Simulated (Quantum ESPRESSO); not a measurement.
# Ba2Cu3Cl2O4: which magnetic order is lowest, part 2 of 3

Does Ba2Cu3Cl2O4 prefer parallel or opposed moments?

Quantum ESPRESSO 7.5; PBEsol; plane waves with GBRV 1.5 PBEsol potentials, no spin-orbit coupling.

So far, absolute magnetization (μB): step 2 (run 1, typed as ferro +++) 0.808.

## 3. Start 2: ferri +−+

Contents of pw.in:

```
&CONTROL
  calculation = 'scf'
  prefix = 'pwscf'
  outdir = './tmp'
  pseudo_dir = './pseudo'
  disk_io = 'nowf'
/
&SYSTEM
  ibrav = 0
  celldm(1) = 8
  nat = 11
  ntyp = 5
  ecutwfc = 40
  ecutrho = 280
  nbnd = 74
  occupations = 'smearing'
  smearing = 'fd'
  degauss = 0.00367493
  nspin = 2
  starting_magnetization(1) = 0
  starting_magnetization(2) = 0.0526
  starting_magnetization(3) = -0.0526
  starting_magnetization(4) = 0
  starting_magnetization(5) = 0
/
&ELECTRONS
  conv_thr = 2.2d-08
  electron_maxstep = 150
  mixing_beta = 0.3
/
ATOMIC_SPECIES
Ba    137.3270 ba_pbesol_v1.uspp.F.UPF
Cu1    63.5460 cu_pbesol_v1.2.uspp.F.UPF
Cu2    63.5460 cu_pbesol_v1.2.uspp.F.UPF
Cl     35.4500 cl_pbesol_v1.4.uspp.F.UPF
O      15.9990 o_pbesol_v1.2.uspp.F.UPF
CELL_PARAMETERS alat
  -0.6516011893475    0.6516011893475    1.6308336455520
   0.6516011893475   -0.6516011893475    1.6308336455520
   0.6516011893475    0.6516011893475   -1.6308336455520
ATOMIC_POSITIONS crystal
Ba      0.3600000000    0.3600000000    0.0000000000
Ba      0.6400000000    0.6400000000    0.0000000000
Cu1     0.5000000000    0.0000000000    0.5000000000
Cu2     0.0000000000    0.5000000000    0.5000000000
Cu1     0.0000000000    0.0000000000    0.0000000000
Cl      0.7500000000    0.2500000000    0.5000000000
Cl      0.2500000000    0.7500000000    0.5000000000
O       0.2500000000    0.2500000000    0.5000000000
O       0.2500000000    0.7500000000    0.0000000000
O       0.7500000000    0.7500000000    0.5000000000
O       0.7500000000    0.2500000000    0.0000000000
K_POINTS automatic
6 6 6 0 0 0
```

Run with:

```sh
OMP_NUM_THREADS=1 mpirun -n 4 pw.x -nk 4 -in pw.in > pw.out
```

Output:

```text
[banner, memory and clock lines left out]
Program PWSCF v.7.5 starts

     Message from routine setup:
     using ibrav=0 with symmetry is DISCOURAGED, use correct ibrav instead

     bravais-lattice index     =            0
     lattice parameter (alat)  =       8.0000  a.u.
     unit-cell volume          =    1418.0886 (a.u.)^3
     number of atoms/cell      =           11
     number of atomic types    =            5
     number of electrons       =       115.00
     number of Kohn-Sham states=           74
     kinetic-energy cutoff     =      40.0000  Ry
     charge density cutoff     =     280.0000  Ry
     scf convergence threshold =      2.2E-08
     mixing beta               =       0.3000
     number of iterations used =            8  plain     mixing
     Exchange-correlation= SLA  PW   PSX  PSC
                           (   1   4  10   8   0   0   0)

     celldm(1)=   8.000000  celldm(2)=   0.000000  celldm(3)=   0.000000
     celldm(4)=   0.000000  celldm(5)=   0.000000  celldm(6)=   0.000000

     crystal axes: (cart. coord. in units of alat)
               a(1) = (  -0.651601   0.651601   1.630834 )
               a(2) = (   0.651601  -0.651601   1.630834 )
               a(3) = (   0.651601   0.651601  -1.630834 )

     reciprocal axes: (cart. coord. in units 2 pi/alat)
               b(1) = (  0.000000  0.767341  0.306592 )
               b(2) = (  0.767341  0.000000  0.306592 )
               b(3) = (  0.767341  0.767341  0.000000 )

     PseudoPot. # 1 for Ba read from file:
     ba_pbesol_v1.uspp.F.UPF
     Pseudo is Ultrasoft + core correction, Zval = 10.0

     PseudoPot. # 2 for Cu read from file:
     cu_pbesol_v1.2.uspp.F.UPF
     Pseudo is Ultrasoft + core correction, Zval = 19.0

     PseudoPot. # 3 for Cu read from file:
     cu_pbesol_v1.2.uspp.F.UPF
     Pseudo is Ultrasoft + core correction, Zval = 19.0

     PseudoPot. # 4 for Cl read from file:
     cl_pbesol_v1.4.uspp.F.UPF
     Pseudo is Ultrasoft + core correction, Zval =  7.0

     PseudoPot. # 5 for O  read from file:
     o_pbesol_v1.2.uspp.F.UPF
     Pseudo is Ultrasoft + core correction, Zval =  6.0

     atomic species   valence    mass     pseudopotential
     Ba               10.00   137.32700     Ba( 1.00)
     Cu1              19.00    63.54600     Cu( 1.00)
     Cu2              19.00    63.54600     Cu( 1.00)
     Cl                7.00    35.45000     Cl( 1.00)
     O                 6.00    15.99900     O ( 1.00)

     Starting magnetic structure
     atomic species   magnetization
     Ba              0.000
     Cu1             0.053
     Cu2            -0.053
     Cl              0.000
     O               0.000

      8 Sym. Ops., with inversion, found

   Cartesian axes

     site n.     atom                  positions (alat units)
         1        Ba     tau(   1) = (   0.0000000  -0.0000000   1.1742002  )
         2        Ba     tau(   2) = (  -0.0000000   0.0000000   2.0874671  )
         3        Cu1    tau(   3) = (   0.0000000   0.6516012   0.0000000  )
         4        Cu2    tau(   4) = (   0.6516012   0.0000000   0.0000000  )
         5        Cu1    tau(   5) = (   0.0000000   0.0000000   0.0000000  )
         6        Cl     tau(   6) = (   0.0000000   0.6516012   0.8154168  )
         7        Cl     tau(   7) = (   0.6516012   0.0000000   0.8154168  )
         8        O      tau(   8) = (   0.3258006   0.3258006   0.0000000  )
         9        O      tau(   9) = (   0.3258006  -0.3258006   1.6308336  )
        10        O      tau(  10) = (   0.3258006   0.3258006   1.6308336  )
        11        O      tau(  11) = (  -0.3258006   0.3258006   1.6308336  )

     number of k points=    46  Fermi-Dirac smearing, width (Ry)=  0.0037
                       cart. coord. in units 2pi/alat
        k(    1) = (   0.0000000   0.0000000   0.0000000), wk =   0.0046296
        k(    2) = (   0.1278901   0.1278901   0.0000000), wk =   0.0185185
        k(    3) = (   0.2557802   0.2557802   0.0000000), wk =   0.0185185
        k(    4) = (  -0.3836703  -0.3836703   0.0000000), wk =   0.0092593
        k(    5) = (   0.1278901   0.0000000   0.0510986), wk =   0.0185185
        [... 41 further k-points ...]

     Dense  grid:   112021 G-vectors     FFT dimensions: (  80,  80,  80)

     Smooth grid:    48469 G-vectors     FFT dimensions: (  64,  64,  64)

     Check: negative core charge=   -0.000002
     Generating pointlists ...
     new r_m :   0.2676 (alat units)  2.1407 (a.u.) for type    1
     new r_m :   0.1901 (alat units)  1.5205 (a.u.) for type    2
     new r_m :   0.1901 (alat units)  1.5205 (a.u.) for type    3
     new r_m :   0.3068 (alat units)  2.4547 (a.u.) for type    4
     new r_m :   0.1901 (alat units)  1.5205 (a.u.) for type    5

     Initial potential from superposition of free atoms

     starting charge     111.9723, renormalised to     115.0000

     negative rho (up, down):  1.142E-01 1.142E-01
     Starting wfcs are   89 randomized atomic wfcs

     Self-consistent Calculation

     iteration #  1     ecut=    40.00 Ry     beta= 0.30
     Davidson diagonalization with overlap
     ethr =  1.00E-02,  avg # of iterations =  2.4

     negative rho (up, down):  1.106E-01 1.106E-01

     total energy              =   -1546.54718044 Ry
     estimated scf accuracy    <       1.63212782 Ry

     total magnetization       =     0.98 Bohr mag/cell
     absolute magnetization    =     2.14 Bohr mag/cell

     iteration #  2     ecut=    40.00 Ry     beta= 0.30
     Davidson diagonalization with overlap
     ethr =  1.42E-03,  avg # of iterations =  2.1

     negative rho (up, down):  1.086E-01 1.086E-01

     total energy              =   -1546.81727591 Ry
     estimated scf accuracy    <       0.33337452 Ry

     total magnetization       =     0.47 Bohr mag/cell
     absolute magnetization    =     1.05 Bohr mag/cell

     [... further iterations left out ...]

     iteration # 22     ecut=    40.00 Ry     beta= 0.30
     Davidson diagonalization with overlap
     ethr =  8.12E-11,  avg # of iterations =  2.4

     negative rho (up, down):  1.031E-01 1.032E-01

     total energy              =   -1546.85014729 Ry
     estimated scf accuracy    <       0.00000003 Ry

     total magnetization       =     0.71 Bohr mag/cell
     absolute magnetization    =     0.81 Bohr mag/cell

     iteration # 23     ecut=    40.00 Ry     beta= 0.30
     Davidson diagonalization with overlap
     ethr =  2.21E-11,  avg # of iterations =  2.5

     negative rho (up, down):  1.031E-01 1.032E-01

     Magnetic moment per site  (integrated on atomic sphere of radius R)
     atom   1 (R=0.268)  charge=  6.6079  magn=  0.0048
     atom   2 (R=0.268)  charge=  6.6079  magn=  0.0048
     atom   3 (R=0.190)  charge= 16.4501  magn=  0.0064
     atom   4 (R=0.190)  charge= 16.4501  magn=  0.0023
     atom   5 (R=0.190)  charge= 16.4092  magn=  0.4121
     atom   6 (R=0.307)  charge=  6.7308  magn=  0.0003
     atom   7 (R=0.307)  charge=  6.7308  magn=  0.0003
     atom   8 (R=0.190)  charge=  5.3083  magn=  0.0654
     atom   9 (R=0.190)  charge=  5.3083  magn=  0.0654
     atom  10 (R=0.190)  charge=  5.3083  magn=  0.0654
     atom  11 (R=0.190)  charge=  5.3083  magn=  0.0654

     End of self-consistent calculation

     [... lines left out ...]
     the Fermi energy is     7.3702 ev

!    total energy              =   -1546.85014730 Ry
     estimated scf accuracy    <       0.00000002 Ry
     smearing contrib. (-TS)   =      -0.00202503 Ry
     internal energy E=F+TS    =   -1546.84812227 Ry

     The total energy is F=E-TS. E is the sum of the following terms:
     one-electron contribution =   -1679.27956742 Ry
     hartree contribution      =     887.80801462 Ry
     xc contribution           =    -217.86334323 Ry
     ewald contribution        =    -537.51322624 Ry

     total magnetization       =     0.71 Bohr mag/cell
     absolute magnetization    =     0.81 Bohr mag/cell

     convergence has been achieved in  23 iterations
```

The job ended after 9.5 min (4 MPI ranks of Arm Neoverse V2, shared host; peak memory 1.9 GiB).

Spin moment in the atom's sphere by atom:

```csv
atom,spin moment in the atom's sphere (μB)
Ba1,0.005
Ba2,0.005
Cu3,0.006
Cu4,0.002
Cu5,0.412
Cl6,0.000
Cl7,0.000
O8,0.065
O9,0.065
O10,0.065
O11,0.065
```

Read from the output:

| Quantity | Value |
| --- | --- |
| smearing term TS | 0.02755 eV |
| magnetization | 0.714 μB |
| absolute magnetization | 0.806 μB |
| final state | ferromagnetic |

The typed signs were not kept.

Spin density in the ac plane of the conventional cell at fractional y = 0.000, with atoms of Ba and Cu and Cl within 0.2 Å of it.

Ten even steps from '0' (-0.12 × 1e-1 e/Å³) to '9' (8.90 × 1e-1 e/Å³), each cell a mean:
```
300000000000001
000000000000000
000000000000000
000000000000000
000000000000000
000000000000000
000000000000000
000000000000000
000000000000000
000000000000000
000000000000000
000000000000000
000000000000000
000000000000000
000000000000000
000000000000000
000000000000000
000000000000000
000000000000000
000000000000000
000000000000000
000000000000000
000000000000000
900000000000005
```
Columns run along a (5.5 Å), rows up along c (13.8 Å), edges of the conventional cell, whose origin can differ from the input's. Atoms in or near the plane, at fractional coordinates: Ba at (0.00, 0.36), Ba at (0.00, 0.64), Cu at (0.50, 0.50), Cu at (0.50, 0.00), Cu at (0.00, 0.00), Cl at (0.50, 0.75), Cl at (0.50, 0.25).

Valence density in the ac plane of the conventional cell at fractional y = 0.000, with atoms of Ba and Cu and Cl within 0.2 Å of it. It is the smooth field of the valence electrons, not physical close to the nuclei.

Values in e/Å³, 24 rows by 15 columns, each cell a mean:
```
23  5  1  0  0  1  6 23 14  2  0  0  0  2 14
 1  0  0  0  0  0  0  1  0  0  0  0  0  0  1
 0  0  0  0  0  0  0  0  0  0  0  0  0  0  0
 0  0  0  0  0  0  0  0  0  0  0  0  0  0  0
 0  0  0  0  0  0  1  1  1  1  0  0  0  0  0
 0  0  0  0  0  1  2  1  1  1  0  0  0  0  0
 1  0  0  0  0  1  2  1  1  1  0  0  0  0  0
 1  1  1  0  0  0  1  1  1  0  0  0  0  1  1
-1  1  1  0  0  0  0  0  0  0  0  0  1  1  0
 1  1  1  0  0  0  0  0  0  0  0  0  0  1  1
 0  0  0  0  0  0  1  2  1  0  0  0  0  0  0
 0  0  0  0  0  1 10 43 24  3  0  0  0  0  0
 0  0  0  0  0  1  6 23 14  2  0  0  0  0  0
 1  1  0  0  0  0  0  1  0  0  0  0  0  0  1
 1  1  1  0  0  0  0  0  0  0  0  0  1  1  1
 0  1  1  0  0  0  0  0  0  0  0  0  1  1  0
 1  1  1  0  0  0  1  1  1  1  0  0  0  1  1
 0  0  0  0  0  1  2  1  1  1  1  0  0  0  0
 0  0  0  0  0  1  2  1  1  1  0  0  0  0  0
 0  0  0  0  0  0  1  1  1  0  0  0  0  0  0
 0  0  0  0  0  0  0  0  0  0  0  0  0  0  0
 0  0  0  0  0  0  0  0  0  0  0  0  0  0  0
 2  1  0  0  0  0  1  2  1  0  0  0  0  0  1
41  9  1  0  0  1 10 43 24  3  0  0  0  3 26
```
Columns run along a (5.5 Å), rows up along c (13.8 Å), edges of the conventional cell, whose origin can differ from the input's. Atoms in or near the plane, at fractional coordinates: Ba at (0.00, 0.36), Ba at (0.00, 0.64), Cu at (0.50, 0.50), Cu at (0.50, 0.00), Cu at (0.00, 0.00), Cl at (0.50, 0.75), Cl at (0.50, 0.25).

## 4. Run 3 (ferri ++−)

Edit pw.in of step 3 so:

```diff
@@ -44,4 +44,4 @@
 Cu1     0.5000000000    0.0000000000    0.5000000000
-Cu2     0.0000000000    0.5000000000    0.5000000000
-Cu1     0.0000000000    0.0000000000    0.0000000000
+Cu1     0.0000000000    0.5000000000    0.5000000000
+Cu2     0.0000000000    0.0000000000    0.0000000000
 Cl      0.7500000000    0.2500000000    0.5000000000
```

Output:

```text
     [... lines left out ...]
Program PWSCF v.7.5 starts
     [... lines left out ...]
     number of atoms/cell      =           11
     [... lines left out ...]
     number of electrons       =       115.00
     number of Kohn-Sham states=           74
     kinetic-energy cutoff     =      40.0000  Ry
     charge density cutoff     =     280.0000  Ry
     scf convergence threshold =      2.2E-08
     [... lines left out ...]
     16 Sym. Ops., with inversion, found
     [... lines left out ...]
     number of k points=    30  Fermi-Dirac smearing, width (Ry)=  0.0037
     [... lines left out ...]
     iteration # 18     ecut=    40.00 Ry     beta= 0.30
     [... lines left out ...]
     Magnetic moment per site  (integrated on atomic sphere of radius R)
     atom   1 (R=0.268)  charge=  6.6079  magn= -0.0047
     atom   2 (R=0.268)  charge=  6.6079  magn= -0.0047
     atom   3 (R=0.190)  charge= 16.4501  magn= -0.0043
     atom   4 (R=0.190)  charge= 16.4501  magn= -0.0043
     atom   5 (R=0.190)  charge= 16.4092  magn= -0.4119
     atom   6 (R=0.307)  charge=  6.7308  magn= -0.0003
     atom   7 (R=0.307)  charge=  6.7308  magn= -0.0003
     atom   8 (R=0.190)  charge=  5.3083  magn= -0.0654
     atom   9 (R=0.190)  charge=  5.3083  magn= -0.0654
     atom  10 (R=0.190)  charge=  5.3083  magn= -0.0654
     atom  11 (R=0.190)  charge=  5.3083  magn= -0.0654
     [... lines left out ...]
     the Fermi energy is     7.3701 ev
!    total energy              =   -1546.85014734 Ry
     estimated scf accuracy    <          6.8E-09 Ry
     smearing contrib. (-TS)   =      -0.00202555 Ry
     [... lines left out ...]
     total magnetization       =    -0.71 Bohr mag/cell
     absolute magnetization    =     0.81 Bohr mag/cell
     convergence has been achieved in  18 iterations
```

Run time: 5.1 min. Hardware: 4 MPI ranks; peak memory 1.8 GiB; 20 min of CPU time.

Spin moment in the atom's sphere by atom:

```csv
atom,spin moment in the atom's sphere (μB)
Ba1,-0.005
Ba2,-0.005
Cu3,-0.004
Cu4,-0.004
Cu5,-0.412
Cl6,0.000
Cl7,0.000
O8,-0.065
O9,-0.065
O10,-0.065
O11,-0.065
```

This step gave:

```
smearing term TS       : 0.02756 eV
magnetization          : -0.714 μB
absolute magnetization : 0.806 μB
final state            : ferromagnetic
```

The typed signs were not kept.

## 5. Energies of the orders

An order is kept where moments of 0.15 μB or more survive with the typed signs; meshes match where a doubled cell samples the same k points as the first cell.

Orders:

```csv
start,final state,typed order kept,energy over the lowest (meV a seeded atom),largest site moment (μB),net moment (μB a cell of the first run),mesh matched,CPU time (s)
ferro +++,ferromagnetic,no,0,0.4126,0.7149,yes,1146
ferri +-+,ferromagnetic,no,0,0.4121,0.714,yes,2279
ferri ++-,ferromagnetic,no,0,0.4119,0.7137,yes,1220
```

## 6. The lowest state again, with its states saved

Edit pw.in of step 4 so:

```diff
@@ -5,3 +5,3 @@
   pseudo_dir = './pseudo'
-  disk_io = 'nowf'
+  disk_io = 'low'
 /
@@ -14,3 +14,3 @@
   ecutrho = 280
-  nbnd = 74
+  nbnd = 78
   occupations = 'smearing'
```

Output:

```text
     [... lines left out ...]
Program PWSCF v.7.5 starts
     [... lines left out ...]
     number of atoms/cell      =           11
     [... lines left out ...]
     number of electrons       =       115.00
     number of Kohn-Sham states=           78
     kinetic-energy cutoff     =      40.0000  Ry
     charge density cutoff     =     280.0000  Ry
     scf convergence threshold =      2.2E-08
     [... lines left out ...]
     16 Sym. Ops., with inversion, found
     [... lines left out ...]
     number of k points=    30  Fermi-Dirac smearing, width (Ry)=  0.0037
     [... lines left out ...]
     iteration # 17     ecut=    40.00 Ry     beta= 0.30
     [... lines left out ...]
     Magnetic moment per site  (integrated on atomic sphere of radius R)
     atom   1 (R=0.268)  charge=  6.6079  magn= -0.0047
     atom   2 (R=0.268)  charge=  6.6079  magn= -0.0047
     atom   3 (R=0.190)  charge= 16.4501  magn= -0.0043
     atom   4 (R=0.190)  charge= 16.4501  magn= -0.0043
     atom   5 (R=0.190)  charge= 16.4093  magn= -0.4118
     atom   6 (R=0.307)  charge=  6.7308  magn= -0.0003
     atom   7 (R=0.307)  charge=  6.7308  magn= -0.0003
     atom   8 (R=0.190)  charge=  5.3082  magn= -0.0654
     atom   9 (R=0.190)  charge=  5.3082  magn= -0.0654
     atom  10 (R=0.190)  charge=  5.3082  magn= -0.0654
     atom  11 (R=0.190)  charge=  5.3082  magn= -0.0654
     [... lines left out ...]
     the Fermi energy is     7.3701 ev
!    total energy              =   -1546.85014733 Ry
     estimated scf accuracy    <       0.00000001 Ry
     smearing contrib. (-TS)   =      -0.00202599 Ry
     [... lines left out ...]
     total magnetization       =    -0.71 Bohr mag/cell
     absolute magnetization    =     0.81 Bohr mag/cell
     convergence has been achieved in  17 iterations
```

Elapsed: 5.2 min, on 4 MPI ranks; peak memory 1.6 GiB.

This step gave:

| Property | Result |
| --- | --- |
| smearing term TS | 0.02757 eV |
| magnetization | -0.714 μB |
| absolute magnetization | 0.806 μB |
| final state | ferromagnetic |
| largest moment | 0.4118 μB |

The typed signs were not kept.

(Continued in part 3 of 3.)

[Logs and program files are shortened in this print: banners, set-up blocks, solver, clock and traceback lines can be left out without a mark of their own.]

[Logs are printed without paths, hosts, clocks, repeated set-up lines and the standing remarks that a program may print on its own settings, such as how far it seeks lower states.]

[Hosts, paths, dates, database ids (printed as entryN), source tags and the programs' standing remarks are cut or masked in the printed files.]

[Where a cell is said to come from a database of computed structures, the database is the Materials Project.]
